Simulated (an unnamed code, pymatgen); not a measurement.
**From a powder pattern to the unit cell**

Radiation: neutrons of λ = 1.225 Å. One phase. It contains Tl, Ca and P. Its calculated density is 3.60 g/cm³.

The pattern is calculated, not measured: kinematic powder neutron diffraction, constant wavelength, bound coherent scattering lengths of natural elements, Lorentz factor 1/(sin² θ cos θ), nuclear scattering alone (pymatgen; no thermal factor). Listed are lines of intensity 0.1 or more between 0° and 90°.

2θ in degrees (relative intensity): 12.852 (0.5), 18.214 (42), 22.355 (69), 25.870 (97), 28.986 (0.4), 31.823 (28), 36.910 (100), 39.238 (0.3), 41.455 (18), 43.579 (60), 45.624 (46), 47.599 (0.2), 49.514 (26), 53.190 (27), 54.963 (0.3), 56.698 (16), 58.399 (37), 60.070 (88), 61.713 (0.2), 63.331 (8.8), 66.501 (76), 68.057 (0.1), 69.596 (23), 71.120 (37), 74.129 (0.3), 75.616 (14), 78.561 (31), 80.022 (0.2), 81.477 (13), 82.926 (46), 84.370 (71), 87.249 (18)

Find the lattice, the cell and the symmetry.

Take 1/d² = (2 sin θ/λ)² for each line. The values are whole multiples N of one number, 0.033390 Å⁻², so the metric is cubic with N = h² + k² + l².

```
2θ (°)  1/d² (Å⁻²)   N       hkl  a = d√N (Å)
12.852     0.03339   1       100       5.4727
18.214     0.06678   2       110       5.4727
22.355     0.10016   3       111       5.4727
25.870     0.13356   4       200       5.4725
28.986     0.16695   5       210       5.4726
31.823     0.20034   6       211       5.4726
36.910     0.26712   8       220       5.4726
39.238     0.30051   9  221, 300       5.4726
41.455     0.33389  10       310       5.4726
43.579     0.36728  11       311       5.4726
45.624     0.40068  12       222       5.4726
47.599     0.43407  13       320       5.4726
49.514     0.46746  14       321       5.4726
53.190     0.53423  16       400       5.4726
54.963     0.56762  17  410, 322       5.4726
56.698     0.60101  18  411, 330       5.4726
58.399     0.63440  19       331       5.4726
60.070     0.66780  20       420       5.4726
```

(The table shows the first 18 lines; the rest index alike.) Cell: a = 5.4726 Å; volume 163.9 Å³.

In the true structure no condition holds for general hkl: the lattice is primitive. The space group sets no further condition on zones or rows. Absences alone leave P23, Pm-3, P432, P-43m and Pm-3m; intensities must choose among them.

The cell's mass is ρV/1.6605 = 356 u, which 1 × Ca3TlP (355.59 u each) matches.

Structure used (Ca3TlP, Pm-3m (no. 221)):

```csv
site,atom,x,y,z
1a,Tl,0,0,0
3c,Ca,0,1/2,1/2
1b,P,1/2,1/2,1/2
```

A made-up structure: cell and coordinates come from a r2SCAN relaxation of a made-up starting structure.

What the underlying runs cost (Ca3TlP), all on 4 threads of Arm Neoverse V2, shared host:

| program | run | level | atoms | k-mesh | cutoff | wall time |
| --- | --- | --- | --- | --- | --- | --- |
| pymatgen | neutron powder pattern | – | – | – | – | 0.98 s |
| unnamed code | cell relaxation | r2SCAN | 5 | 5×5×5 | 500 eV | 9 s |

[Logs are printed without paths, hosts, clocks, repeated set-up lines and the standing remarks that a program may print on its own settings, such as how far it seeks lower states.]

[A formula made up here can match a known compound.]
